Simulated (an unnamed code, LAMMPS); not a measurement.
# How settings change the result for liquid K2CO3 at 1190 K (102 atoms), part 2 of 3

Aim: see how far forces, energy, pressure and gap of liquid K2CO3 at 1190 K (102 atoms) move when the settings change, and what each change costs.

unnamed code; Kohn-Sham DFT, PBE, PAW (set soft_2), plane waves.

The cell: 17 C, 51 O and 34 K. The starting topology of bonds comes from the classical model. The Brillouin zone is sampled at Γ only, in a cell whose shortest periodic width is 13 Å.

So far. Step 4 (Dispersion D4): Forces differ from the reference by 4.8 meV/Å r.m.s., 0.18 % of their size; the pressure by -0.56 GPa.

### Step 5. Charge -1 (smearing 0.025 eV, spin polarised)

One electron is added with the atoms held, which probes the frontier levels; spin is allowed. Besides, the occupations change to fermi-dirac smearing of 0.025 eV.

This step: Kohn-Sham DFT, PBE, PAW (set soft_2), plane waves (unnamed code).

The input, input.yaml:

```yaml
crystal:
  lattice:
    - [12.7103, 0.0, 0.0]
    - [0.0, 12.7103, 0.0]
    - [0.0, 0.0, 12.7103]
  atoms:
    [... the 102 atom lines of step 3 ...]
total_charge: -1
kpoints:
  mp_grid: { grid: [1, 1, 1] }
hamiltonian:
  xc: pbe
scf:
  occupations: { method: fermi_dirac, width: 0.025 }
  lower_state_search: "off"
output:
  forces: true
  stress: true
  populations: true
  dos:
    method: { smearing: { sigma: 0.1 } }
    de: 0.1
    projected: { site_lists: { C: [C], K: [K], O: [O] } }
  eigenvalues: true
  write_density: true
  write_potential: true
  volumetric_format: npy
magnetization:
  spin_polarized: true
```

The run is started by

```
dft run input.yaml --threads 8 --pin off --max-ram 15872MiB --backend cpu --events-out ev --progress --plain --runs-dir out
```

Numbers of over 12 decimals in the logs are rounded to 6 here.

Log:

```text
[...]
Crystal: 102 atoms, lattice volume = 2053.371 Å³
Basis set: ecut = 420 eV, 40243 PW (Γ), exchange–correlation on 180×180×180 points (8 copies of the dense FFT grid, shifted against one another)
Bands: 443, of which v1, the nominal top of the filled ones, is band 341 counted from 1 (340 counted from 0)
Symmetry: 1 space group operations
[...]
k-points: 1
[...]
SCF iter   1: F=—  HF=-85553.651048 eV  |F-HF|=—  |Δ(HF+E_count)|=         —  Δρ=3.18e-2 (↑3.18e-2 ↓3.18e-2)  dr2=1.36e2  dr2_m=0.00e0  M=0.000 μB ∫|m|=0.000 μB  β_m=0.30  ethr=3.10e-3  ⟨swp⟩=7.0  Hψ=1915  notcnv=0  defer=70
[...]
spin=Collinear: Resta preconditioning applied to the charge; magnetization (m = ρ↑ − ρ↓) channel mixes plain (no charge-response kernel on spin).
SCF iter   2: F=—  HF=-85525.400005 eV  |F-HF|=—  |Δ(HF+E_count)|=    2.83e1  Δρ=2.04e-2 (↑2.04e-2 ↓2.04e-2)  dr2=4.88e1  dr2_m=0.00e0  M=0.000 μB ∫|m|=0.000 μB  β_m=0.50  ethr=3.10e-3  ⟨swp⟩=3.0  Hψ=781  notcnv=0  defer=93
SCF iter   3: F=—  HF=-85511.629008 eV  |F-HF|=—  |Δ(HF+E_count)|=    1.38e1  Δρ=1.36e-2 (↑1.36e-2 ↓1.36e-2)  dr2=1.88e1  dr2_m=0.00e0  M=0.000 μB ∫|m|=0.000 μB  β_m=0.45  ethr=3.10e-3  ⟨swp⟩=3.0  Hψ=956  notcnv=0  defer=93
[...]
SCF iter  17: F=—  HF=-85509.688979 eV  |F-HF|=—  |Δ(HF+E_count)|=   6.17e-7  Δρ=1.67e-6 (↑1.67e-6 ↓1.67e-6)  dr2=2.20e-7  dr2_m=0.00e0  M=0.000 μB ∫|m|=0.000 μB  β_m=0.69  ethr=6.54e-11  ⟨swp⟩=3.0  Hψ=682  notcnv=0  defer=97
SCF iter  18: F=-85509.688979 eV  HF=-85509.688979 eV  |F-HF|=1.00e-8  |Δ(HF+E_count)|=   3.64e-8  Δρ=4.28e-7 (↑4.28e-7 ↓4.28e-7)  dr2=2.07e-8  dr2_m=0.00e0  M=0.000 μB ∫|m|=0.000 μB  ethr=1.47e-11  ⟨swp⟩=18.0  Hψ=3907  notcnv=0
SCF 1 converged in 18 iterations: F = -85509.688979 eV  dr2 = 2.07e-8
[...]
SCF converged after 18 iterations
Magnetization: 0.0000 μB (340.5000 up, 340.5000 down)
Absolute magnetization: 0.0000 μB (∫|ρ↑−ρ↓|)
[...]
Per-site moments (μB) at R_I (Å): [(0.0, 0.515276), (0.0, 0.573836), (0.0, 0.515276), (0.0, 0.530948), (0.0, 0.524943), (0.0, 0.573076), (0.0, 0.568682), (0.0, 0.524943), [...]
Free energy (F): -85509.688979 eV
[...]
Internal energy: -85509.654322 eV  (E = F + TS)
E sigma→0 (E₀):  -85509.671651 eV
Entropy (-TS):   -0.034657 eV (-0.340 meV/atom)
Fermi energy:    5.065757 eV
[...]
Σ components = -85509.688979   (vs F -85509.688979, Δ=0.00e0)
--- Forces (eV/Å), atoms counted from 1 ---
  atom   1  C     -4.84444526    -1.00724938    -2.57295978
  atom   2  O      2.55026449     0.55650312     0.54348506
  atom   3  O      1.46490743     1.57238781     0.58118076
  atom   4  O      1.44416461    -1.42444098     0.26377560
[...]
atom 102  K     -0.60495727    -0.02279235    -0.93818640
  max |Σ_I F_I| component: 5.73e-5 eV/Å
--- Stress (GPa, compression-positive) ---
        3.119672       0.754633       0.082793
        0.754633       4.669364       1.185235
        0.082794       1.185235       4.490910
  P = ⅓ Tr σ = 4.0933 GPa (40.933 kbar)
--- Band table (eV) ---
[...]
--- Löwdin populations: 102 sites ---
  site symbol       q [e]    m [muB]
     0      C      3.3742     0.0000
     1      O      6.7349     0.0000
     2      O      6.6138     0.0000
[...]
101      K      8.1756     0.0000
  spilling = 0.008673 (of n_electrons = 681.000000)
```

Wall time 52 s (8 threads of Arm Neoverse V1, shared host); peak memory 4.4 GiB.

The program notes that spin was on with no starting moments.

Keys that differ from the reference: magnetization.spin_polarized = true, scf.lower_state_search = "off", scf.occupations.method = "fermi_dirac", scf.occupations.width = 0.025 and total_charge = -1.

Forces differ from the reference by 60 meV/Å r.m.s., 2.3 % of their size. It took 52 s and 18 cycles; the reference's time can't be set against it, since the two runs asked for unlike analyses. The charged cell sits on a uniform background, and 2 levels, counted over both spins, are partly filled, with a moment of 0.00 μB; smearing, self-interaction or a start without moments can each leave the charge so.

The run gave:

* free energy: -85509.6890 eV
* free energy per atom: -838.3303 eV/atom
* SCF cycles: 18
* pressure: 4.093 GPa
* r.m.s. force component: 2.577 eV/Å
* longest force: 11.34 eV/Å
* Fermi energy: 5.066 eV
* levels partly filled by over 2 per cent: 2
* spilling of the projection: 0.008673

Length of the force by element and coordination:

| element | coordination | atoms | mean length of the force (eV/Å) | spread | least | most |
| --- | --- | --- | --- | --- | --- | --- |
| C | all | 17 | 6.10 | 1.98 | 2.32 | 9.97 |
| K | all | 34 | 0.586 | 0.256 | 0.137 | 1.12 |
| K | 3 | 2 | 0.579 | 0.0388 | 0.540 | 0.617 |
| K | 4 | 19 | 0.573 | 0.278 | 0.137 | 1.12 |
| K | 5 | 12 | 0.604 | 0.249 | 0.186 | 1.06 |
| K | 6 | 1 | 0.609 | 0 | 0.609 | 0.609 |
| O | all | 51 | 4.32 | 2.68 | 0.764 | 11.3 |
| O | 2 | 3 | 5.45 | 3.86 | 1.94 | 10.8 |
| O | 3 | 13 | 5.03 | 3.34 | 1.57 | 11.3 |
| O | 4 | 23 | 3.86 | 2.00 | 0.764 | 7.67 |
| O | 5 | 10 | 4.13 | 2.57 | 1.71 | 11.1 |
| O | 6 | 2 | 4.30 | 1.39 | 2.92 | 5.69 |

Löwdin charges by element and coordination (they lack the spilled electrons, 0.058 e an atom on average):

```csv
element,coordination,atoms,mean charge (e),spread,least,most
C,all,17,0.647,0.0246,0.570,0.675
K,all,34,0.823,0.0172,0.761,0.854
K,3,2,0.783,0.0224,0.761,0.806
K,4,19,0.828,0.0116,0.805,0.854
K,5,12,0.823,0.0146,0.796,0.849
K,6,1,0.810,0,0.810,0.810
O,all,51,-0.668,0.047,-0.765,-0.536
O,2,3,-0.639,0.0592,-0.694,-0.557
O,3,13,-0.647,0.0583,-0.765,-0.536
O,4,23,-0.674,0.0305,-0.724,-0.614
O,5,10,-0.69,0.0473,-0.753,-0.618
O,6,2,-0.676,0.0139,-0.69,-0.662
```

Density of states as counts of states in windows of 1 eV (from the Fermi level), total and the larger projections:

```
from (eV)  to (eV)  total up  total down   O p   K s   C p  O s
      -14      -11       0.0         0.0   0.0   0.0   0.0  0.0
      -11      -10       3.2         3.2   3.4   0.2   0.0  1.8
      -10       -9      14.3        14.3  16.0   0.8   0.8  8.0
       -9       -8      29.7        29.7  36.9   0.6  14.4  5.9
       -8       -7      20.8        20.8  27.0   0.4   7.7  5.5
       -7       -6       0.0         0.0   0.0   0.0   0.0  0.0
       -6       -5       1.1         1.1   2.2   0.0   0.0  0.0
       -5       -4      35.2        35.2  67.2   1.3   0.2  0.1
       -4       -3      28.2        28.2  54.2   0.7   0.2  0.1
       -3       -2      12.9        12.9  25.0   0.2   0.0  0.0
       -2       -1       7.6         7.6  14.8   0.1   0.0  0.0
       -1        0       0.5         0.5   0.1   0.7   0.0  0.1
        0        1       4.5         4.5   1.4   4.8   1.2  0.5
        1        2      10.7        10.7   2.6  12.0   2.0  0.7
        2        3      17.3        17.3   4.4  12.6   3.9  0.6
        3        4      30.7        30.7   5.0  11.2   5.2  0.7
```

Between -26 and -14 eV lie 306 more states.

The stored curve holds about 613 of the 681 electrons; the rest, give or take the few that broadening carries across the Fermi level, lie in deeper levels below its range.

The levels nearest the highest filled one (over half full), pooled over k-points and spins:

```csv
level less the highest filled one (eV),occupation
-0.412,1
-0.412,1
-0.325,1
-0.325,1
0,1
0,1
1.18,0.5
1.18,0.5
1.91,0
1.91,0
2.00,0
2.00,0
```

Valence density in the ac plane at fractional y = 0.639, with atoms of C and O and K within 0.2 Å of it. It is the smooth field of the valence electrons, not physical close to the nuclei.

Values in e/Å³, 13 rows by 16 columns, each cell a mean:
```
0.0 0.1 0.1 0.0 0.0 0.0 0.1 0.1 0.0 0.0 0.1 0.1 0.4 3.2 1.1 0.1
0.0 0.2 0.1 0.0 0.0 0.1 0.1 0.1 0.0 0.0 0.1 0.4 1.0 1.9 0.5 0.0
0.0 0.0 0.0 0.4 1.8 0.4 0.0 0.0 0.0 0.0 0.1 0.4 1.1 2.7 0.8 0.0
0.0 0.1 0.5 1.7 3.9 0.7 0.0 0.0 0.0 0.2 1.2 0.5 0.4 3.8 1.4 0.1
0.1 0.1 0.7 1.5 0.5 0.1 0.0 0.0 0.0 0.7 3.4 1.5 0.1 0.1 0.1 0.1
2.2 0.4 0.2 0.7 0.2 0.2 0.9 0.3 0.0 0.1 0.4 0.2 0.4 0.2 0.1 1.0
1.3 0.2 0.0 0.1 0.0 0.9 3.6 1.4 0.0 0.0 0.0 0.4 4.3 1.9 0.1 0.6
0.0 0.0 0.0 0.0 0.0 0.2 0.7 0.2 0.0 0.1 0.4 0.3 0.9 1.1 0.5 0.1
0.0 0.0 0.0 0.2 0.5 0.4 1.0 0.8 0.1 0.3 1.7 0.7 0.2 3.3 3.0 0.1
0.1 0.2 0.1 1.7 4.9 1.6 2.4 1.7 0.1 0.1 0.3 0.1 0.1 0.4 0.4 0.0
1.4 3.0 0.6 0.3 0.7 0.2 0.2 0.1 0.0 0.0 0.0 0.1 0.0 0.0 0.0 0.1
0.9 2.1 0.4 0.0 0.0 0.1 0.6 0.2 0.0 0.1 1.3 1.8 0.2 0.0 0.0 0.0
0.0 0.0 0.0 0.0 0.0 0.1 0.2 0.1 0.0 0.1 1.3 1.9 0.2 0.1 0.1 0.0
```
Columns run along a (12.7 Å), rows up along c (12.7 Å). Atoms in or near the plane, at fractional coordinates: C at (0.80, 0.84), O at (0.85, 0.75), O at (0.26, 0.26), O at (0.79, 0.49), O at (0.87, 0.34), C at (0.21, 0.68), O at (0.27, 0.75), K at (0.66, 0.66), K at (0.40, 0.50), K at (0.08, 0.16).

Electrostatic potential energy in the ac plane at fractional y = 0.639, with atoms of C and O and K within 0.2 Å of it. With pseudopotentials it is smooth inside the atoms' cores, unlike the true potential.

Ten even steps from '0' (-41 eV) to '9' (8 eV), each cell a mean:
```
999999999999999999999999889997458999
998899999999999999999999999983016999
998889999999988999999999999853359999
999899999999999999999999998400179999
999999999879999999999999998620269999
999999995114999999999999999972005999
999998631015999999999875578995126999
999997200379999999998620027999899999
889998523799999999998620027999999998
557899978999998899999865578999999986
014899999999864568999999999999999862
125899999998610027899999999413799873
778899999998620037899999998201699988
999999999999875678999988899866789999
999999999999999999999875678987547999
999999999999899899999852257896101799
999999997555353248999864468998425999
998899982001023138999988889999999999
875578995236778899999999999999999999
620026999999999999999999889999999998
620016899999988889999987767899999998
864468999999876678999874113789999999
988899999999887788999873002789999999
999999999999999999999986546899999999
```
Columns run along a (12.7 Å; values clipped at the 3rd and 97th percentile), rows up along c (12.7 Å). Atoms in or near the plane, at fractional coordinates: C at (0.80, 0.84), O at (0.85, 0.75), O at (0.26, 0.26), O at (0.79, 0.49), O at (0.87, 0.34), C at (0.21, 0.68), O at (0.27, 0.75), K at (0.66, 0.66), K at (0.40, 0.50), K at (0.08, 0.16).

### Step 6. Own harder PAW set (930 eV)

Another set of potentials is tried, to see how much of the result hangs on them. Both sets freeze the same number of core electrons. Besides, the cutoff goes from 420 to 930 eV.

This step: Kohn-Sham DFT, PBE, PAW (dft set), plane waves (unnamed code).

input.yaml, the sections that differ from step 5:

```yaml
hamiltonian:
  xc: pbe
  pseudopotentials: { kind: paw, source: dft }
scf:
  occupations: { method: gaussian, width: 0.05 }
output:
  forces: true
  stress: true
  populations: true
  dos:
    method: { smearing: { sigma: 0.1 } }
    de: 0.1
    projected: { site_lists: { C: [C], K: [K], O: [O] } }
  eigenvalues: true
# crystal, kpoints: as in step 5
# total_charge: removed
# magnetization: removed
```

Log:

```text
[...]
Crystal: 102 atoms, lattice volume = 2053.371 Å³
Basis set: ecut = 930 eV, 132307 PW (Γ), exchange–correlation on 288×288×288 points (8 copies of the dense FFT grid, shifted against one another)
Bands: 442, of which v1, the nominal top of the filled ones, is band 340 counted from 1 (339 counted from 0)
Symmetry: 1 space group operations
[...]
k-points: 1
[...]
SCF iter   1: F=—  HF=-85554.648428 eV  |F-HF|=—  |Δ(HF+E_count)|=         —  Δρ=6.59e-2  dr2=1.37e2  ethr=3.10e-3  ⟨swp⟩=7.0  Hψ=2098  notcnv=0  defer=72
[...]
SCF iter  12: F=—  HF=-85507.911121 eV  |F-HF|=—  |Δ(HF+E_count)|=   1.09e-7  Δρ=4.74e-6  dr2=3.23e-7  ethr=4.42e-10  ⟨swp⟩=3.0  Hψ=645  notcnv=0  defer=96
SCF iter  13: F=-85507.911121 eV  HF=-85507.911121 eV  |F-HF|=7.20e-9  |Δ(HF+E_count)|=   1.33e-7  Δρ=1.48e-6  dr2=3.42e-8  ethr=1.47e-11  ⟨swp⟩=18.0  Hψ=3380  notcnv=0
SCF 1 converged in 13 iterations: F = -85507.911121 eV  dr2 = 3.42e-8
[...]
SCF converged after 13 iterations
Free energy (F): -85507.911121 eV
[...]
Internal energy: -85507.911121 eV  (E = F + TS)
E sigma→0 (E₀):  -85507.911121 eV
Fermi energy:    4.433765 eV
[...]
Σ components = -85507.911121   (vs F -85507.911121, Δ=0.00e0)
--- Forces (eV/Å), atoms counted from 1 ---
  atom   1  C     -4.83708492    -0.99176580    -2.62903318
  atom   2  O      2.52484670     0.55061059     0.54732440
  atom   3  O      1.46728039     1.57129123     0.57534665
  atom   4  O      1.44770469    -1.43513779     0.26063576
[...]
atom 102  K     -0.59384397    -0.02797884    -0.95308520
  max |Σ_I F_I| component: 9.40e-5 eV/Å
--- Stress (GPa, compression-positive) ---
        3.203857       0.766238       0.106068
        0.766238       4.771668       1.219121
        0.106068       1.219121       4.599850
  P = ⅓ Tr σ = 4.1918 GPa (41.918 kbar)
--- Band table (eV) ---
[...]
--- Löwdin populations: 102 sites ---
  site symbol       q [e]
     0      C      3.3469
     1      O      6.7376
     2      O      6.6217
[...]
101      K      8.1730
  spilling = 0.008544 (of n_electrons = 680.000000)
```

Wall time 98 s (8 threads); peak memory 8.4 GiB; 12 min of CPU time.

Keys that differ from the reference: hamiltonian.pseudopotentials.kind = "paw" and hamiltonian.pseudopotentials.source = "dft".

Forces differ from the reference by 9.1 meV/Å r.m.s., 0.35 % of their size; the pressure by +0.020 GPa. It took 98 s and 13 cycles; the reference's time can't be set against it, since the two runs asked for unlike analyses.

### Step 7. Functional PBEsol

PBEsol restores the gradient expansion of exchange for slowly varying densities and usually gives shorter bonds in solids than PBE.

This step: Kohn-Sham DFT, PBEsol, PAW (set soft_2), plane waves (unnamed code).

input.yaml, as its differences from that of step 6:

```diff
@@ -10,4 +10,3 @@
 hamiltonian:
-  xc: pbe
-  pseudopotentials: { kind: paw, source: dft }
+  xc: pbesol
 scf:
```

Log:

```text
[...]
Crystal: 102 atoms, lattice volume = 2053.371 Å³
Basis set: ecut = 420 eV, 40243 PW (Γ), exchange–correlation on 180×180×180 points (8 copies of the dense FFT grid, shifted against one another)
Bands: 442, of which v1, the nominal top of the filled ones, is band 340 counted from 1 (339 counted from 0)
Symmetry: 1 space group operations
[...]
k-points: 1
[...]
SCF iter   1: F=—  HF=-84366.474478 eV  |F-HF|=—  |Δ(HF+E_count)|=         —  Δρ=6.61e-3  dr2=7.68e-1  ethr=1.77e-3  ⟨swp⟩=6.0  Hψ=1888  notcnv=0  defer=66
[...]
SCF iter  10: F=—  HF=-84366.308314 eV  |F-HF|=—  |Δ(HF+E_count)|=   1.23e-6  Δρ=3.46e-6  dr2=2.68e-7  ethr=2.08e-10  ⟨swp⟩=2.0  Hψ=654  notcnv=0  defer=94
SCF iter  11: F=-84366.308315 eV  HF=-84366.308315 eV  |F-HF|=5.32e-8  |Δ(HF+E_count)|=   3.79e-7  Δρ=1.25e-6  dr2=4.32e-8  ethr=1.47e-11  ⟨swp⟩=15.0  Hψ=2586  notcnv=0
SCF 1 converged in 11 iterations: F = -84366.308315 eV  dr2 = 4.32e-8
[...]
SCF converged after 11 iterations
Free energy (F): -84366.308315 eV
[...]
Internal energy: -84366.308315 eV  (E = F + TS)
E sigma→0 (E₀):  -84366.308315 eV
Fermi energy:    4.389020 eV
[...]
Σ components = -84366.308315   (vs F -84366.308315, Δ=0.00e0)
--- Forces (eV/Å), atoms counted from 1 ---
  atom   1  C     -4.87294723    -1.00565670    -2.66685605
  atom   2  O      2.72989744     0.47776381     0.55395506
  atom   3  O      1.27204551     1.43176385     0.61357380
  atom   4  O      1.36707579    -1.17913849     0.38649513
[...]
atom 102  K     -0.63344400     0.00572778    -0.91602044
  max |Σ_I F_I| component: 1.52e-4 eV/Å
--- Stress (GPa, compression-positive) ---
        1.694350       0.729943       0.145806
        0.729943       3.201843       1.183782
        0.145806       1.183782       3.051803
  P = ⅓ Tr σ = 2.6493 GPa (26.493 kbar)
--- Band table (eV) ---
[...]
--- Löwdin populations: 102 sites ---
  site symbol       q [e]
     0      C      3.3819
     1      O      6.7263
     2      O      6.6045
[...]
101      K      8.1719
  spilling = 0.008763 (of n_electrons = 680.000000)
```

Run time: 52 s. Hardware: 8 threads; peak memory 2.8 GiB.

Forces differ from the reference by 118 meV/Å r.m.s., 4.5 % of their size; the pressure by -1.5 GPa and the gap by +0.009 eV. It took 52 s and 11 cycles; the reference's time can't be set against it, since the two runs asked for unlike analyses.

### Step 8. Cost against change

Each row is set against the plane-wave reference (Kohn-Sham DFT, PBE, PAW (set soft_2), plane waves; r.m.s. force component 2.59 eV/Å). Times are for 8 threads of Arm Neoverse V1, shared host. The reference's time includes ELF and grids, which some other runs skip.

```
                                          run  Δ force, r.m.s. (meV/Å)  share of r.m.s. force (%)  Δ pressure (GPa)  Δ gap (eV)  cycles  time  host memory (GiB)
                                    reference                        -                          -                 -           -      11  32 s                2.8
                                dispersion D4                     4.75                      0.183            -0.559           0      11  29 s                2.8
charge -1 (smearing 0.025 eV, spin polarised)                     60.2                       2.32                 -           -      18  52 s                4.4
                  own harder PAW set (930 eV)                     9.11                      0.351            0.0201     -0.0024      13  98 s                8.4
                            functional PBEsol                      118                       4.54             -1.52       0.009      11  52 s                2.8
```

(Part 2 of 3 ends here.)

[Logs are printed without paths, hosts, clocks, repeated set-up lines and the standing remarks that a program may print on its own settings, such as how far it seeks lower states.]

[Hosts, paths, dates, database ids (printed as entryN), source tags and the programs' standing remarks are cut or masked in the printed files.]
